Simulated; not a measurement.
# Simulated STM of Rh(110)-(1x3)-Mn surface alloy, part 2 of 3

Wanted: filled- and empty-state images of Rh(110)-(1x3)-Mn surface alloy.

Plane-wave DFT, PBE, built-in PAW (the session's first sound run).

So far, work function, upper face (eV): step 2 (relaxation) 4.37.

## 3. Images and spectra (continued)

Band density in the ca plane at fractional y = 0.000, with atoms of Rh and Mn within 0.2 Å of it.

Values in units of 1e-2 Å⁻³, 13 rows by 16 columns, each cell a mean:
```
0.0 0.0 1.3 4.6 0.5 1.1 1.9 0.2 4.1 2.9 0.1 0.0 0.0 0.0 0.0 0.0
0.0 0.0 0.2 0.2 0.1 0.1 0.2 0.1 0.1 0.3 0.0 0.0 0.0 0.0 0.0 0.0
0.0 0.0 0.2 0.2 0.1 0.1 0.1 0.1 0.1 0.0 0.0 0.0 0.0 0.0 0.0 0.0
0.0 0.1 1.5 4.6 0.6 0.8 1.3 0.1 1.0 0.3 0.0 0.0 0.0 0.0 0.0 0.0
0.0 0.1 1.9 8.1 1.0 1.5 2.4 0.2 2.6 0.6 0.0 0.0 0.0 0.0 0.0 0.0
0.0 0.0 0.5 0.7 0.1 0.2 0.3 0.1 0.1 0.1 0.0 0.0 0.0 0.0 0.0 0.0
0.0 0.0 0.1 0.1 0.1 0.1 0.1 0.1 0.1 0.1 0.0 0.0 0.0 0.0 0.0 0.0
0.0 0.0 0.7 1.4 0.2 0.4 0.9 0.1 1.2 1.4 0.1 0.0 0.0 0.0 0.0 0.0
0.0 0.0 1.3 7.4 0.7 1.7 2.6 0.3 7.3 3.1 0.1 0.0 0.0 0.0 0.0 0.0
0.0 0.0 0.8 2.1 0.3 0.7 1.1 0.2 1.9 1.3 0.1 0.0 0.0 0.0 0.0 0.0
0.0 0.0 0.1 0.1 0.1 0.1 0.1 0.1 0.1 0.1 0.0 0.0 0.0 0.0 0.0 0.0
0.0 0.0 0.3 0.4 0.1 0.2 0.3 0.1 0.3 0.4 0.0 0.0 0.0 0.0 0.0 0.0
0.0 0.0 1.1 5.9 0.7 1.5 2.3 0.3 5.9 2.3 0.1 0.0 0.0 0.0 0.0 0.0
```
Columns run along c (16.0 Å, from fractional 0.23 to 0.94 of the cell), rows up along a (11.4 Å). Atoms in or near the plane, at fractional coordinates: Rh at (0.37, 0.00), Rh at (0.37, 0.33), Rh at (0.37, 0.67), Rh at (0.49, 0.00), Rh at (0.49, 0.33), Rh at (0.49, 0.67), Rh at (0.61, 0.00), Rh at (0.61, 0.33), Mn at (0.61, 0.67).

Band density in the ca plane at fractional y = 0.000, with atoms of Rh and Mn within 0.2 Å of it.

Values in Å⁻³, 13 rows by 16 columns, each cell a mean:
```
0.00 0.00 0.08 0.30 0.04 0.07 0.11 0.01 0.28 0.17 0.01 0.00 0.00 0.00 0.00 0.00
0.00 0.00 0.01 0.01 0.01 0.01 0.01 0.01 0.01 0.02 0.00 0.00 0.00 0.00 0.00 0.00
0.00 0.00 0.01 0.01 0.01 0.01 0.01 0.01 0.00 0.00 0.00 0.00 0.00 0.00 0.00 0.00
0.00 0.00 0.09 0.28 0.04 0.05 0.09 0.01 0.07 0.03 0.00 0.00 0.00 0.00 0.00 0.00
0.00 0.01 0.12 0.50 0.06 0.10 0.17 0.02 0.20 0.05 0.00 0.00 0.00 0.00 0.00 0.00
0.00 0.00 0.03 0.05 0.01 0.01 0.02 0.01 0.01 0.01 0.00 0.00 0.00 0.00 0.00 0.00
0.00 0.00 0.01 0.01 0.01 0.01 0.00 0.01 0.01 0.01 0.00 0.00 0.00 0.00 0.00 0.00
0.00 0.00 0.04 0.09 0.02 0.03 0.05 0.01 0.09 0.08 0.00 0.00 0.00 0.00 0.00 0.00
0.00 0.00 0.09 0.47 0.05 0.11 0.17 0.02 0.46 0.19 0.01 0.00 0.00 0.00 0.00 0.00
0.00 0.00 0.05 0.14 0.02 0.04 0.06 0.01 0.13 0.09 0.00 0.00 0.00 0.00 0.00 0.00
0.00 0.00 0.01 0.01 0.01 0.01 0.00 0.01 0.01 0.01 0.00 0.00 0.00 0.00 0.00 0.00
0.00 0.00 0.02 0.03 0.01 0.01 0.02 0.01 0.02 0.03 0.00 0.00 0.00 0.00 0.00 0.00
0.00 0.00 0.08 0.37 0.04 0.09 0.14 0.02 0.37 0.16 0.01 0.00 0.00 0.00 0.00 0.00
```
Columns run along c (16.0 Å, from fractional 0.23 to 0.94 of the cell), rows up along a (11.4 Å). Atoms in or near the plane, at fractional coordinates: Rh at (0.37, 0.00), Rh at (0.37, 0.33), Rh at (0.37, 0.67), Rh at (0.49, 0.00), Rh at (0.49, 0.33), Rh at (0.49, 0.67), Rh at (0.61, 0.00), Rh at (0.61, 0.33), Mn at (0.61, 0.67).

By hand: a state at energy E under a flat barrier decays with κ = 0.512 √(barrier in eV) Å⁻¹. For the window at +0.05 V the mean barrier is 4.37 − (+0.03) = 4.34 eV, so κ = 1.07 Å⁻¹ for states at the zone centre; the fit gives 1.15 Å⁻¹. It is larger, as for states with momentum along the surface, which decay faster.

Over the biases and setpoints the corrugation runs from 0.23 to 0.50 Å.

## 4. Another functional: hamiltonian.xc = "lda"

This step: plane-wave DFT, LDA, built-in PAW; Tersoff-Hamann images, but for the change named below.

The geometry is kept and the functional is LDA; other changes against the main runs: but for the change named below files.

File input.yaml:

```yaml
crystal:
  lattice:
    - [11.4, 0.0, 0.0]
    - [0.0, 2.6870057685, 0.0]
    - [0.0, 0.0, 22.674011537]
  atoms:
    - { symbol: Rh, position: [1.7e-09, 0.0, 0.374878525] }
    - { symbol: Rh, position: [0.3333333317, 0.0, 0.374878525] }
    - { symbol: Rh, position: [0.6666666667, 0.0, 0.374878525] }
    - { symbol: Rh, position: [0.1666666667, 0.5, 0.4341315108] }
    - { symbol: Rh, position: [0.5000000017, 0.5, 0.4341315108] }
    - { symbol: Rh, position: [0.8333333317, 0.5, 0.4341315108] }
    - { symbol: Rh, position: [0.0001298589, 0.0, 0.4915868864] }
    - { symbol: Rh, position: [0.3332034744, 0.0, 0.4915868864] }
    - { symbol: Rh, position: [0.6666666667, 0.0, 0.4923353459] }
    - { symbol: Rh, position: [0.1666666667, 0.5, 0.5559940945] }
    - { symbol: Rh, position: [0.5038692779, 0.5, 0.5574279023] }
    - { symbol: Rh, position: [0.8294640555, 0.5, 0.5574279023] }
    - { symbol: Rh, position: [-0.0010178659, 0.0, 0.6077581772] }
    - { symbol: Rh, position: [0.3343511993, 0.0, 0.6077581772] }
    - { symbol: Mn, position: [0.6666666667, 0.0, 0.6072051896], spin: 3.5 }
magnetization:
  spin_polarized: true
kpoints:
  mp_grid: { grid: [6, 22, 1] }
hamiltonian:
  xc: lda
scf:
  occupations: { method: fermi_dirac, width: 0.05 }
  convergence: { dr2_threshold: 1.0e-09 }
  n_extra_bands: 30
efield:
  axis: 3
  dipole_correction: true
  ramp_position: 0.97
  ramp_width: 0.06
output:
  band_densities: [{ e_range: [-0.4, 0] }, { e_range: [0, 0.4] }]
  write_potential: true
  write_density: true
  volumetric_format: npy
```

Launch:

```console
> dft run input.yaml --threads 8 --pin off --max-ram 12288MiB --backend cpu --events-out ev --progress --plain --runs-dir out
```

The job ended after 13 min (8 threads of Arm Neoverse N1, shared host; peak memory 11 GiB; 1.6 h of CPU time).

This step gave:

| Item | Value |
| --- | --- |
| energy at zero smearing | -91730.0533 eV |
| total moment | 2.729 μB |
| work function, upper face | 4.735 eV |
| work function, lower face | 4.919 eV |
| dipole along the normal | 0.03120 e·Å |
| decay constant at -0.4 V | 1.226 Å⁻¹ |
| decay constant at +0.4 V | 1.125 Å⁻¹ |
| step between the vacuum levels | -0.1843 eV |

Tip height over the top atom over a1 and a2. Constant current at the density 2.801e-05 e/Å^3, sample bias -0.4 V.

Values in Å, 12 rows by 16 columns, each cell a mean:
```
3.62 3.56 3.47 3.48 3.57 3.63 3.59 3.47 3.36 3.40 3.49 3.47 3.37 3.38 3.52 3.61
3.62 3.56 3.46 3.47 3.57 3.62 3.59 3.46 3.35 3.40 3.48 3.46 3.37 3.38 3.51 3.61
3.62 3.55 3.45 3.46 3.56 3.62 3.58 3.45 3.34 3.40 3.48 3.46 3.36 3.37 3.50 3.61
3.61 3.54 3.44 3.45 3.56 3.62 3.58 3.44 3.34 3.39 3.48 3.46 3.36 3.36 3.50 3.60
3.61 3.54 3.43 3.44 3.55 3.61 3.57 3.43 3.33 3.39 3.47 3.45 3.35 3.35 3.49 3.60
3.61 3.53 3.42 3.43 3.55 3.61 3.57 3.43 3.33 3.39 3.47 3.45 3.35 3.35 3.48 3.60
3.61 3.53 3.43 3.44 3.55 3.61 3.57 3.43 3.33 3.39 3.47 3.45 3.35 3.35 3.49 3.60
3.61 3.54 3.43 3.44 3.56 3.61 3.58 3.44 3.33 3.39 3.48 3.45 3.36 3.35 3.49 3.60
3.62 3.55 3.45 3.46 3.56 3.62 3.58 3.45 3.34 3.39 3.48 3.46 3.36 3.36 3.50 3.60
3.62 3.55 3.46 3.47 3.57 3.62 3.59 3.46 3.35 3.40 3.48 3.46 3.37 3.37 3.51 3.61
3.62 3.56 3.47 3.48 3.57 3.62 3.59 3.46 3.36 3.40 3.49 3.47 3.37 3.38 3.52 3.61
3.62 3.56 3.47 3.48 3.57 3.63 3.59 3.47 3.36 3.40 3.49 3.47 3.37 3.38 3.52 3.61
```
Columns: a1 from 0 to 0.975; rows upwards: a2 from 0 to 0.944.

Tip height over the top atom over a1 and a2. Constant current at the density 2.953e-05 e/Å^3, sample bias -0.4 V, tip polarisation 0.4 along the up spin.

Ten even steps from '_' (3.29 Å) to '@' (3.63 Å):
```
@@@@%%**====**%%@@@@@@##==::..::++**##**==....--**%%@@
@@@@%%**====**%%@@@@@@##==....::++**##**==....--**%%@@
@@@@##++====**%%@@@@@@##==..__::++**##**==..__::++%%@@
@@@@##++--==++%%@@@@@@##==..__::++**##**--..__::++%%@@
@@@@##++----++##@@@@%%##==..__::==**##**--..__::++%%@@
@@@@##++----++##@@@@%%**==..__::==****++--..__::++##@@
@@@@##++----++##@@@@%%**--____::==****++--..__::++##@@
@@@@##++----++##@@@@%%**--____::==****++--____::++##@@
@@@@##++----++##@@@@%%**--____::==****++--____..++##@@
@@@@##++----++##@@@@%%**--____::==****++--____::++##@@
@@@@##++----++##@@@@%%**--____::==****++--..__::++##@@
@@@@##++----++##@@@@%%**==..__::==****++--..__::++##@@
@@@@##++----++##@@@@%%##==..__::==**##**--..__::++%%@@
@@@@##++--==++%%@@@@@@##==..__::++**##**--..__::++%%@@
@@@@##++====**%%@@@@@@##==..__::++**##**==..__::++%%@@
@@@@%%**====**%%@@@@@@##==....::++**##**==....--**%%@@
@@@@%%**====**%%@@@@@@##==::..::++**##**==....--**%%@@
@@@@%%**====**%%@@@@@@##==::..::++####**==....--**%%@@
```
Columns: a1 from 0 to 0.975; rows upwards: a2 from 0 to 0.944.

Tip height over the top atom over a1 and a2. Constant current at the density 5.010e-05 e/Å^3, sample bias +0.4 V.

Ten even steps from '0' (3.17 Å) to '9' (3.62 Å):
```
986311368999866789997667899
986311368999866789997667899
986311368999766789997667899
985300368998766789987667899
975200358998766789987667899
875200257998766789987666899
875200257898766789987666889
875200257898766789987666789
875200257898766789987666789
875200257898766789987666789
875200257898766789987666889
875200257998766789987666899
975200358998766789987667899
985300368998766789987667899
986311368999766789997667899
986311368999866789997667899
986311368999866789997667899
986311368999866789997667899
```
Columns: a1 from 0 to 0.975; rows upwards: a2 from 0 to 0.944.

Tip height over the top atom over a1 and a2. Constant current at the density 5.567e-05 e/Å^3, sample bias +0.4 V, tip polarisation 0.4 along the up spin.

Ten even steps from '_' (3.15 Å) to '@' (3.65 Å):
```
%%##++--....--++##%%%%%%##****##%%@@@@@@%%##**####%%%%
%%##++--....--++##%%%%%%##****##%%@@@@@@%%##****##%%%%
%%##++::__..--++##%%%%%%##****##%%@@@@@@%%##****##%%%%
%%##++::____::++##%%%%%%##****##%%@@@@@@%%##****##%%%%
%%**++::____::++##%%%%%%##****##%%@@@@@@%%******##%%%%
##**==::____::++**%%%%####****##%%@@@@@@%%******##%%%%
##**==::____::==**##%%##******##%%@@@@@@%%******##%%%%
##**==::____::==**##%%##******##%%@@@@@@%%******####%%
##**==::____::==**##%%##******##%%@@@@@@%%******####%%
##**==::____::==**##%%##******##%%@@@@@@%%******####%%
##**==::____::==**##%%##******##%%@@@@@@%%******##%%%%
##**==::____::++**%%%%####****##%%@@@@@@%%******##%%%%
%%**++::____::++##%%%%%%##****##%%@@@@@@%%******##%%%%
%%##++::____::++##%%%%%%##****##%%@@@@@@%%##****##%%%%
%%##++::__..--++##%%%%%%##****##%%@@@@@@%%##****##%%%%
%%##++--....--++##%%%%%%##****##%%@@@@@@%%##****##%%%%
%%##++--....--++##%%%%%%##****##%%@@@@@@%%##**####%%%%
%%##++--....--++##%%%%%%##****##%%@@@@@@%%##**####%%%%
```
Columns: a1 from 0 to 0.975; rows upwards: a2 from 0 to 0.944.

Site moment by atom:

```
atom  site moment (μB)
 Rh1              0.02
 Rh2              0.02
 Rh3             -0.34
 Rh4              0.03
 Rh5             -0.07
 Rh6             -0.07
 Rh7             -0.06
 Rh8             -0.06
 Rh9             -0.11
Rh10             -0.06
Rh11             -0.06
Rh12             -0.06
Rh13             -0.07
Rh14             -0.07
Mn15              3.43
```

The work function comes to 4.73 eV, +0.37 eV from the first level.

## 5. Another functional: hamiltonian.xc = "r2scan"

This step: plane-wave DFT, r2SCAN, built-in PAW; Tersoff-Hamann images, but for the change named below.

The geometry is kept and the functional is r2SCAN; other changes against the main runs: but for the change named below files and cutoff 420 → 500.

Changes to input.yaml since step 4:

```diff
@@ -26,3 +26,3 @@
 hamiltonian:
-  xc: lda
+  xc: r2scan
 scf:
```

Wall time 44 min (8 threads); peak memory 11 GiB; 5.7 h of CPU time.

This step gave:

| Property | Result |
| --- | --- |
| energy at zero smearing | -93708.7572 eV |
| total moment | -2.534 μB |
| work function, upper face | 4.277 eV |
| work function, lower face | 4.438 eV |
| dipole along the normal | 0.02736 e·Å |
| decay constant at -0.4 V | 1.181 Å⁻¹ |
| decay constant at +0.4 V | 1.091 Å⁻¹ |
| step between the vacuum levels | -0.1616 eV |

Tip height over the top atom over a1 and a2. Constant current at the density 2.295e-05 e/Å^3, sample bias -0.4 V.

Ten even steps from '0' (3.32 Å) to '9' (3.64 Å):
```
998644468999752001355531002579
998643468999752001355531002579
998643468999752001355531002579
998643468999742001355531002479
998643468998742001355531002478
997643467998742001355531002478
997543457998741001355531001478
987533357898741001355531001478
987532357898641001355531001468
987532357898641001355531001468
987532357898641001355531001468
987533357898741001355531001478
997543457998741001355531001478
997643467998742001355531002478
998643468998742001355531002478
998643468999742001355531002479
998643468999752001355531002579
998643468999752001355531002579
998644468999752001355531002579
998644468999752001355531002579
```
Columns: a1 from 0 to 0.967; rows upwards: a2 from 0 to 0.95.

Tip height over the top atom over a1 and a2. Constant current at the density 2.698e-05 e/Å^3, sample bias -0.4 V, tip polarisation 0.4 along the up spin.

Ten even steps from '_' (3.28 Å) to '@' (3.65 Å):
```
@@@@@@##**++**##@@@@@@@@##==::____::==++**++==::____::==##@@
@@@@%%##++++++##%%@@@@@@##==::____::==++**++==::____::==##@@
@@@@%%##++++++##%%@@@@@@##==::____::==++**++==::____::==##@@
@@@@%%##++++++##%%@@@@%%##==::____::==++**++==::____::==##%%
@@@@%%##++==++##%%@@@@%%##==..____::==++**++==::____..==##%%
@@@@%%##++==++##%%@@@@%%##==..____::==++++++==::____..==##%%
@@@@%%**++==++**%%@@@@%%**==..____::==++++++==::____..==**%%
@@@@%%**++==++**%%@@@@%%**==..____::==++++++==::____..==**%%
@@@@%%**++==++**%%@@@@%%**==..____::==++++++==::____..==**%%
@@@@%%**++==++**%%@@@@%%**==..____::==++++++==::____..==**%%
@@@@%%**++==++**%%@@@@%%**==..____::==++++++==::____..==**%%
@@@@%%**++==++**%%@@@@%%**==..____::==++++++==::____..==**%%
@@@@%%**++==++**%%@@@@%%**==..____::==++++++==::____..==**%%
@@@@%%##++==++##%%@@@@%%##==..____::==++++++==::____..==##%%
@@@@%%##++==++##%%@@@@%%##==..____::==++**++==::____..==##%%
@@@@%%##++++++##%%@@@@%%##==::____::==++**++==::____::==##%%
@@@@%%##++++++##%%@@@@@@##==::____::==++**++==::____::==##@@
@@@@%%##++++++##%%@@@@@@##==::____::==++**++==::____::==##@@
@@@@@@##**++**##@@@@@@@@##==::____::==++**++==::____::==##@@
@@@@@@##**++**##@@@@@@@@##==::____::==++**++==::____::==##@@
```
Columns: a1 from 0 to 0.967; rows upwards: a2 from 0 to 0.95.

Tip height over the top atom over a1 and a2. Constant current at the density 5.692e-05 e/Å^3, sample bias +0.4 V.

Ten even steps from '0' (3.28 Å) to '9' (3.68 Å):
```
997533357999975310000000135799
997533357999975310000000135799
997532357999975310000000135799
997532357999875310000000135789
987532357899875210000000125789
987532357899875200000000025789
987532357899875200000000025789
987532357899875200000000025789
987532357899874200000000024789
986432346899874200000000024789
987532357899874200000000024789
987532357899875200000000025789
987532357899875200000000025789
987532357899875200000000025789
987532357899875210000000125789
997532357999875310000000135789
997532357999975310000000135799
997533357999975310000000135799
997533357999975310000000135799
997533357999975310000000135799
```
Columns: a1 from 0 to 0.967; rows upwards: a2 from 0 to 0.95.

Tip height over the top atom over a1 and a2. Constant current at the density 5.145e-05 e/Å^3, sample bias +0.4 V, tip polarisation 0.4 along the up spin.

Values in Å, 12 rows by 16 columns, each cell a mean:
```
3.64 3.55 3.43 3.44 3.56 3.65 3.64 3.54 3.38 3.34 3.38 3.37 3.34 3.40 3.55 3.65
3.64 3.54 3.42 3.44 3.56 3.64 3.64 3.53 3.38 3.34 3.37 3.37 3.34 3.40 3.55 3.64
3.63 3.53 3.41 3.43 3.55 3.64 3.63 3.53 3.38 3.34 3.37 3.37 3.34 3.40 3.54 3.64
3.63 3.53 3.40 3.42 3.54 3.63 3.62 3.52 3.37 3.33 3.37 3.36 3.33 3.39 3.53 3.63
3.62 3.52 3.39 3.41 3.54 3.63 3.62 3.51 3.37 3.33 3.36 3.36 3.33 3.38 3.53 3.63
3.62 3.52 3.39 3.40 3.53 3.62 3.62 3.51 3.36 3.33 3.36 3.36 3.33 3.38 3.52 3.62
3.62 3.52 3.39 3.41 3.54 3.63 3.62 3.51 3.36 3.33 3.36 3.36 3.33 3.38 3.53 3.63
3.63 3.52 3.40 3.41 3.54 3.63 3.62 3.52 3.37 3.33 3.37 3.36 3.33 3.39 3.53 3.63
3.63 3.53 3.41 3.42 3.55 3.64 3.63 3.52 3.37 3.33 3.37 3.36 3.33 3.39 3.54 3.63
3.64 3.54 3.42 3.43 3.56 3.64 3.63 3.53 3.38 3.34 3.37 3.37 3.34 3.40 3.54 3.64
3.64 3.54 3.43 3.44 3.56 3.65 3.64 3.53 3.38 3.34 3.37 3.37 3.34 3.40 3.55 3.65
3.64 3.55 3.43 3.44 3.56 3.65 3.64 3.54 3.39 3.34 3.38 3.37 3.34 3.41 3.55 3.65
```
Columns: a1 from 0 to 0.967; rows upwards: a2 from 0 to 0.95.

Site moment by atom:

```
atom  site moment (μB)
 Rh1             -0.60
 Rh2             -0.60
 Rh3             -1.10
 Rh4             -0.44
 Rh5             -0.50
 Rh6             -0.50
 Rh7             -0.20
 Rh8             -0.20
 Rh9             -0.15
Rh10             -0.56
Rh11             -0.25
Rh12             -0.25
Rh13             -0.65
Rh14             -0.65
Mn15              3.95
```

The work function comes to 4.28 eV, -0.09 eV from the first level.

(Part 2 of 3 ends here.)

[Logs are printed without paths, hosts, clocks, repeated set-up lines and the standing remarks that a program may print on its own settings, such as how far it seeks lower states.]

[Hosts, paths, dates, database ids (printed as entryN), source tags and the programs' standing remarks are cut or masked in the printed files.]
